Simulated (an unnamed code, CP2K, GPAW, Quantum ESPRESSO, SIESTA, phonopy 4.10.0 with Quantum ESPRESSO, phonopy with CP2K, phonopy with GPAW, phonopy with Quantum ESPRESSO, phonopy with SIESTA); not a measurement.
## HfGe (Pm-3m): modes at Γ in several programs: force constants by phonopy, Quantum ESPRESSO LDA (own cell)

phonopy 4.10.0 with Quantum ESPRESSO 7.5; DFT LDA, plane waves, GBRV ultrasoft pseudopotentials.

The structure was built from a prototype and need not be the compound's stable phase.

Symmetry: Pm-3m, No. 221, cubic system. Conventional cell: a = 3.278 Å, b = 3.278 Å, c = 3.278 Å, α = 90.00°, β = 90.00°, γ = 90.00°. Nearest to Hf lie 8 Ge at 2.84 Å. Nearest to Ge lie 8 Hf at 2.84 Å. Farther neighbours are not listed.

Worked out from the results:

| Property | Result |
| --- | --- |
| highest optical zone-centre mode (no LO-TO term) | 157.4 cm⁻¹ |
| lowest optical zone-centre mode | 157.4 cm⁻¹ |

No LO-TO term; unit eigenvectors of the mass-weighted matrix. The modes at Γ (shares of kinetic energy by element, %):

```tsv
mode	frequency (cm⁻¹)	symmetry	Hf %	Ge %
1	0.0	T1u	71	29
2	0.0	T1u	71	29
3	0.0	T1u	71	29
4	157.4	T1u	29	71
5	157.4	T1u	29	71
6	157.4	T1u	29	71
```

Displacements in mode 6 (157.4 cm⁻¹), the largest set to 1:
```
Hf1  0.00  0.00 -0.41
Ge2  0.00  0.00  1.00
```

The lowest optical mode at Γ lies at 157 cm⁻¹.

What was run to get this?

The system, level and task follow from the heading and the kind of results. Meshes, cutoffs and thresholds can't be read from the results; these are the ones that the run used.

The input, phonons.py:

```python
import numpy as np
import phonopy

ph = phonopy.load('phonopy_disp.yaml', produce_fc=False, is_nac=False)
f = np.load('forces.npy')
ph.forces = f - f.mean(axis=1, keepdims=True)
ph.produce_force_constants()
ph.symmetrize_force_constants()
ph.run_qpoints([[0, 0, 0]])
print('THz', np.round(ph.qpoints.frequencies[0], 3))
ph.set_irreps([0, 0, 0], degeneracy_tolerance=0.05)
ph.show_irreps()
```

Command:

```console
$ python phonons.py
```

Cost of the run (Quantum ESPRESSO, forces on displaced supercells, LDA, HfGe, 2 atoms, k-mesh 14×14×14, supercell 1×1×1): 48 s of wall time on 4 threads of Arm Neoverse V2, shared host.

[Host names and launcher messages were left out of these logs when they were recorded.]

[Logs are printed without paths, hosts, clocks, repeated set-up lines and the standing remarks that a program may print on its own settings, such as how far it seeks lower states.]

[Hosts, paths, dates, database ids (printed as entryN), source tags and the programs' standing remarks are cut or masked in the printed files.]
